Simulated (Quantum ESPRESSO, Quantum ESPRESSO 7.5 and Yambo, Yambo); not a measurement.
# How the form of the self-energy moves the gap of PtSeS (1T monolayer (Janus))

Wanted: the gap of PtSeS (1T monolayer (Janus)) under several approximations, with cost.

Main program and level: Quantum ESPRESSO 7.5 and Yambo 5.3.0; PBE and many-body steps on it, plane waves.

### Step 1. Set-up

The cell holds 3 atoms: 1 Pt, 1 S and 1 Se. Its edges and angles: a = 3.660 Å, b = 3.660 Å, c = 15.000 Å, α = 90.0°, β = 90.0°, γ = 120.0°. Vacuum lies along c.

The structure was relaxed with PBE. The runs that relaxed it are not among those shown. Spin-orbit coupling is left out unless a step names it.

### Step 2. Empty states on the mesh, 6×6×1 mesh, 255 bands

This step: Quantum ESPRESSO 7.5; DFT, PBE, plane waves, norm-conserving pseudopotentials.

The sums over transitions need many empty states on a uniform mesh; this step solves for them.

The input, pw.in:

```
&control
  calculation = 'nscf'
  prefix = 'x'
  outdir = 'o'
  pseudo_dir = 'pseudo'
/
&system
  ibrav = 0
  nat = 3
  ntyp = 3
  ecutwfc = 104.0
  nbnd = 255
  force_symmorphic = .true.
/
&electrons
  conv_thr = 1e-9
  electron_maxstep = 80
  diago_full_acc = .true.
  diago_thr_init = 5e-6
/
ATOMIC_SPECIES
  Pt 195.08 Pt.upf
  S 32.06 S.upf
  Se 78.971 Se.upf
CELL_PARAMETERS angstrom
  3.6599957729 0.0000000003 0.0000000000
  -1.8299978867 3.1696493169 0.0000000000
  0.0000000000 0.0000000000 15.0000000000
ATOMIC_POSITIONS crystal
  Pt 0.0000000000 0.0000000000 0.5029060176
  S 0.3333333333 0.6666666667 0.5831882860
  Se 0.6666666667 0.3333333333 0.4139056965
K_POINTS automatic
  6 6 1 0 0 0
```

Launch:

```console
> OMP_NUM_THREADS=1 mpirun -n 4 pw.x -nk 4 -in pw.in > pw.out
```

The log of the run:

```text
Program PWSCF v.7.5 starts

     This program is part of the open-source Quantum ESPRESSO suite
     for quantum simulation of materials; please cite
         "P. Giannozzi et al., J. Phys.:Condens. Matter 21 395502 (2009);
         "P. Giannozzi et al., J. Phys.:Condens. Matter 29 465901 (2017);
         "P. Giannozzi et al., J. Chem. Phys. 152 154105 (2020);
     in publications or presentations arising from this work. More details at

     Atomic positions and unit cell read from directory:
     o/x.save/

     Message from routine setup:
[...]
26.1632  26.3867  26.7182  26.8693  27.1971  27.2411  27.4915  27.7361
     [... 20 further rows ...]
    66.6495  66.7518  67.2315  67.3872  67.6046  67.7169  67.8153  67.8863
    67.9399  68.3264  68.3463  68.6386  68.9674  69.4553  69.5371

          k = 0.0000-0.5774 0.0000 ( 21044 PWs)   bands (ev):

     [... further k-points ...]

     highest occupied, lowest unoccupied level (ev):    -0.0754    1.6089

     XML data file, pseudopotentials, collected wavefunctions

=------------------------------------------------------------------------------=
   JOB DONE.
=------------------------------------------------------------------------------=
```

The job ended after 2.3 min (4 MPI ranks of Arm Neoverse V1, shared host; peak memory 2.1 GiB; 9 min of CPU time).

This step gave:

* gap: 1.684 eV
* k of the valence top: 0.1667, 0.1667, 0
* k of the conduction bottom: 0.3333, 0.3333, 0
* least direct gap: 1.805 eV
* k points computed: 7
* lowest point of the top converged band, above the valence top: 67.6312 eV

On this mesh the gap is 1.684 eV.

The density comes from a self-consistent run that is not shown.

### Step 3. Conversion and set-up

This step: Yambo 5.3.0; conversion and set-up on PBE, plane waves, norm-conserving pseudopotentials.

The states are converted to the many-body program's format and the q mesh is built.

Launch:

```console
> (cd o/x.save; p2y > p2y.log; mv SAVE ../..); yambo > setup.log
```

The log of the run:

```text
 Yambo, version 5.3.0

 [02] CORE Variables Setup
 =========================

  [02.01] Unit cells
  ==================

  Cell kind             :  HCP
  Atoms in the cell     :  Pt  S  Se
  number of Pt atoms    :  1
  number of S  atoms    :  1
  number of Se atoms    :  1

  List of atomic masses
  Mass of Pt    :  195.0800
  Mass of S     :  32.06000
  Mass of Se    :  78.97100

  List of atomic coordinates    : [cc]
  Pt1       :   0.00000   0.00000  14.25532  order 1
  S1       : -0.66077E-09   3.9932       16.531      order 2
[...]
BZ  Q-points                                      :   36

 K/Q-points units:
 rlu = crystal or reduced units; cc = cartesian coordinates; iku = interal k-units

 Q [1]          [rlu]:  0.000000  0.000000  0.000000
 Q [2]          [rlu]:  0.30615E-17  0.16667       0.0000
 Q [3]          [rlu]:  0.61230E-17  0.33333       0.0000
 Q [4]          [rlu]: -0.91846E-17 -0.50000       0.0000
 Q [5]          [rlu]:  0.166667  0.166667  0.000000
 Q [6]          [rlu]:  0.166667  0.333333  0.000000
 Q [7]          [rlu]:  0.333333  0.333333  0.000000

  [03.01] X indexes
  =================

   [03.01.01] Sigma indexes
   ========================

 [06] Game Over & Game summary
```

### Step 4. G0W0, Godby-Needs plasmon pole

Now the one-shot GW correction: screening in the RPA, then the self-energy of the levels asked for.

This step: G0W0 on PBE, plane waves, norm-conserving pseudopotentials.

The input, gw2.in:

```
HF_and_locXC
gw0
dyson
ppa
em1d
rim_cut
rim_w
RandQpts= 3000000
RandGvec= 100 RL
CUTGeo= "slab z"
RandGvecW= 9 RL
EXXRLvcs= 104 Ry
VXCRLvcs= 416 Ry
Chimod= "HARTREE"
% BndsRnXp
 1 | 131 |
%
NGsBlkXp= 8 Ry
% LongDrXp
 1 | 1 | 0 |
%
% GbndRnge
 1 | 131 |
%
DysSolver= "n"
ExtendOut
PPAPntXp= 27.21138 eV
% QPkrange
 5 | 5 | 23 | 26 |
 7 | 7 | 23 | 26 |
 2 | 2 | 23 | 26 |
 1 | 1 | 23 | 26 |
%
```

Launch:

```console
> OMP_NUM_THREADS=1 mpirun -n 4 yambo -F gw2.in -J gw2 -C gw2 > gw2.log
```

The log of the run:

```text
 Yambo, version 5.3.0

 [02] CORE Variables Setup
 =========================

  [... cell, symmetries and grids as in the set-up ...]

  [02.05] Energies & Occupations
  ==============================

  [X] === General ===
  [X] Electronic Temperature                        :  0.000000  0.000000 [eV K]
  [X] Bosonic    Temperature                        :  0.000000  0.000000 [eV K]
  [X] Finite Temperature mode                       : no
  [X] El. density                                   :  0.27584E+24 [cm-3]
  [X] Fermi Level                                   : -0.075448 [eV]

  [X] === Gaps and Widths ===
  [X] Conduction Band Min                           :  1.684395 [eV]
  [X] Valence Band Max                              :  0.000000 [eV]
  [X] Filled Bands                                  :  24
  [X] Empty Bands                                   :   25  255
  [X] Direct Gap                                    :  1.804681 [eV]
  [X] Direct Gap localized at k                     :  2
  [X] Indirect Gap                                  :  1.684395 [eV]
  [X] Indirect Gap between kpts                     :   5   7
  [X] Last valence band width                       :  1.320086 [eV]
  [X] 1st conduction band width                     :  1.355459 [eV]

 [03] Transferred momenta grid and indexing
 ==========================================

 IBZ Q-points                                      :   7
 BZ  Q-points                                      :   36

 K/Q-points units:
 rlu = crystal or reduced units; cc = cartesian coordinates; iku = interal k-units

 Q [1]          [rlu]:  0.000000  0.000000  0.000000
 Q [2]          [rlu]:  0.30615E-17  0.16667       0.0000
 Q [3]          [rlu]:  0.61230E-17  0.33333       0.0000
 Q [4]          [rlu]: -0.91846E-17 -0.50000       0.0000
 Q [5]          [rlu]:  0.166667  0.166667  0.000000
 Q [6]          [rlu]:  0.166667  0.333333  0.000000
 Q [7]          [rlu]:  0.333333  0.333333  0.000000

 [04] Coloumb potential Random Integration (RIM)
 ===============================================

 Performing RIM of v_slab

  [04.01] RIM initialization
  ==========================

  * Diagonal components only detected *

  8 x (sBL volume)        :  0.046940 [a.u.]
  sBZ random points       :  3000000
  Points outside the sBZ  :  24001124
  RL volume               :  0.211232 [a.u.]
  Integrated volume       :  0.211222 [a.u.]

  [04.02] RIM integrals
  =====================

  Gamma point sphere radius             :  0.041051 [a.u.]
  Points outside the sphere             :  2398760
  [Int_sBZ(q=0) 1/q^2]*(Vol_sBZ)^(-1/3) =:  7.523175
                                 should be <:  7.795600

  Summary of Coulomb integrals for non-metallic bands |Q|[au] RIM/Bare

  Q [1] 0.100000E-4 0.965054 * Q [2] 0.174831 1.013146
  Q [5] 0.302816 1.028739 * Q [3] 0.349662 1.025894
  Q [6] 0.462559 1.018154 * Q [4] 0.524493 1.015091
  Q [7] 0.605632 1.011305
  Non-periodic chartesian directions : none
  Optical renormalization            :  28.34589 [au]
  Polarizability dimension           : length

 [05] Coloumb potential CutOffslab
 =================================

 Cut directionsZ
 Slab Cutoff:Z
 Symmetry test passed : yes

 [06] Dipoles
 ============

  [06.01] Setup: observables and procedures
  =========================================

  [WARNING] [x,Vnl] slows the Dipoles computation. To neglect it rename the ns.kb_pp file

 [07] Dynamic Dielectric Matrix (PPA)
 ====================================

 [WR./gw2//ndb.pp]---------------------------------------------------------------
  Brillouin Zone Q/K grids (IBZ/BZ)                :    7   36    7   36
  RL vectors                                       :  24571 [WF]
  Coulomb cutoff potential                         : slab z
  Electronic Temperature                           :  0.000000 [K]
  Bosonic    Temperature                           :  0.000000 [K]
  PPA    diel. fun.  energies                      : Perdew, Burke & Ernzerhof(X)+Perdew, Burke & Ernzerhof(C)
[...]
<26|nlXC|26> = -13.67287  0.43572E-17 <26|lXC|26> = -17.40668  0.000000

  Corrections @ K [2] :  [eV]
 <23|nlXC|23> = -17.64015  0.53030E-18 <23|lXC|23> = -15.46729  0.18882E-15
 <24|nlXC|24> = -18.11079  0.16840E-17 <24|lXC|24> = -15.53342 -0.18882E-15
[...]
Corrections @ K [5] :  [eV]
[...]
Corrections @ K [7] :  [eV]
[...]
<24|nlXC|24> = -21.61509 -0.33392E-17 <24|lXC|24> = -17.93470  0.94408E-16
 <25|nlXC|25> = -12.76673  0.38481E-17 <25|lXC|25> = -16.25906  0.000000
 <26|nlXC|26> = -12.94528  0.55726E-20 <26|lXC|26> = -16.66239 -0.47204E-16

  [08.01] Hartree-Fock occupations report
  =======================================

  [Hartree-Fock] === General ===
  [Hartree-Fock] Electronic Temperature             :  0.000000  0.000000 [eV K]
  [Hartree-Fock] Bosonic    Temperature             :  0.000000  0.000000 [eV K]
  [Hartree-Fock] Finite Temperature mode            : no
  [Hartree-Fock] El. density                        :  0.27584E+24 [cm-3]
  [Hartree-Fock] Fermi Level                        : -0.075448 [eV]

  [Hartree-Fock] === Gaps and Widths ===
  [Hartree-Fock] Conduction Band Min                :  1.890094 [eV]
  [Hartree-Fock] Valence Band Max                   : -0.487033 [eV]
  [Hartree-Fock] Filled Bands                       :  24
  [Hartree-Fock] Empty Bands                        :   25  255
  [Hartree-Fock] Direct Gap                         :  2.377127 [eV]
  [Hartree-Fock] Direct Gap localized at k          :  3
  [Hartree-Fock] Indirect Gap                       :  2.377127 [eV]
  [Hartree-Fock] Indirect Gap between kpts          :  3  3
  [Hartree-Fock] Last valence band width            :  3.928619 [eV]
  [Hartree-Fock] 1st conduction band width          :  4.883585 [eV]

 [09] Dyson equation: Newton solver
 ==================================

  [09.01] RIM-W interpolation
  ===========================

  [WARNING] RIM-W works only for 2D semiconductors with slab cutoff
  Found compatible q grid: 2D
  q_min[ 1 ]:  0.16667      0.42445E-12   0.0000     [rlu]
   0.166667  0.083333  0.000000 [iku]
  q_min[ 2 ]:  0.30615E-17  0.16667       0.0000     [rlu]
  -0.15775E-10  0.16667       0.0000     [iku]
  G-vectors :   9
  G-vectors loaded:   63
  Number of interpolated frequencies:  2

  Evaluating coefficients q = 0
  Evaluating coefficients q = 0

  [09.02] RIM-W integrals
  =======================

  8 x (sBL volume)        :  0.046940 [a.u.]
  sBZ random points       :  3000000
  Points outside the sBZ  :  24001124
  RL volume               :  0.211232 [a.u.]
  Integrated volume       :  0.211222 [a.u.]

  [09.03] RIM integrals
  =====================

  Comparison between head Wc = W - v averages: < Wc > [au] RIM-W/RIM

   < -Wc [Q = 1] > 0.371626E-1 0.511343E-4 * < -Wc [Q = 2] > 0.005619 0.005436
   < -Wc [Q = 3] > 0.101755E-2 0.997029E-3 * < -Wc [Q = 4] > 0.341426E-3 0.337765E-3
   < -Wc [Q = 5] > 0.001491 0.001456 * < -Wc [Q = 6] > 0.481214E-3 0.475364E-3
   < -Wc [Q = 7] > 0.222034E-3 0.219553E-3

  Comparison between head Wc = W - v averages: < Wc > [au] RIM-W/RIM

   < -Wc [G = 1,G`=0] > 0.371626E-1 0.511343E-4 * < -Wc [G = 2,G`=0] >-0.002175 0.000000
   < -Wc [G = 3,G`=0] >-0.002175 0.000000 * < -Wc [G = 4,G`=0] > 0.267613E-4  0.00000
   < -Wc [G = 5,G`=0] > 0.267208E-4  0.00000 * < -Wc [G = 6,G`=0] > 0.128436E-3  0.00000
   < -Wc [G = 7,G`=0] > 0.128470E-3  0.00000 * < -Wc [G = 8,G`=0] >-0.279601E-4  0.00000
   < -Wc [G = 9,G`=0] >-0.279601E-4  0.00000

 [10] G0W0 (W PPA)
 =================

 [  GW  ] Bands range     :    1  131
 [GW/PPA] G damping       :  0.100000 [eV]

 QP @ state[ 1 ] K range:  1  2
 QP @ state[ 1 ] b range:  23  26
 QP @ state[ 2 ] K range:   5   5
 QP @ state[ 2 ] b range:  23  26
 QP @ state[ 3 ] K range:   7   7
 QP @ state[ 3 ] b range:  23  26

  Sc/G bands                                       :    1  131
  Sc/G damping                                     :  0.100000 ev
  Sc bands terminator                              : no
  Sx RL components                                 :  21009

  QP @ state[ 1 ] K range                          :  1  2
  QP @ state[ 1 ] b range                          :  23  26
  QP @ state[ 2 ] K range                          :   5   5
  QP @ state[ 2 ] b range                          :  23  26
  QP @ state[ 3 ] K range                          :   7   7
  QP @ state[ 3 ] b range                          :  23  26
  GF energies kind                                 : Perdew, Burke & Ernzerhof(X)+Perdew, Burke & Ernzerhof(C)
  GF WF`s kind                                     : Perdew, Burke & Ernzerhof(X)+Perdew, Burke & Ernzerhof(C)
  Xs energies kind                                 : Perdew, Burke & Ernzerhof(X)+Perdew, Burke & Ernzerhof(C)
  Xs WF`s kind                                     : Perdew, Burke & Ernzerhof(X)+Perdew, Burke & Ernzerhof(C)

 [14] Game Over & Game summary
```

This step gave:

```yaml
g0w0_gap_on_the_mesh: 2.894 eV
starting_gap_on_the_mesh: 1.684 eV
k_of_the_valence_top: 0, 0.1667, 0
k_of_the_conduction_bottom: 0.3333, 0.3333, 0
least_direct_g0w0_gap_on_the_computed_points: 2.987 eV
z_at_the_valence_top: 0.7404
z_at_the_conduction_bottom: 0.7457
```

The gap on the mesh goes from 1.68 eV to 2.89 eV, a correction of +1.21 eV.

(Continued in part 2 of 2.)

[Paths, hosts, dates, memory and timing lines, banners, echoed tables and standing remarks are left out of the program output.]

[Logs are printed without paths, hosts, clocks, repeated set-up lines and the standing remarks that a program may print on its own settings, such as how far it seeks lower states.]

[Runs of the session that timed out or met a known fault of the program may be left out.]

[Hosts, paths, dates, database ids (printed as entryN), source tags and the programs' standing remarks are cut or masked in the printed files.]
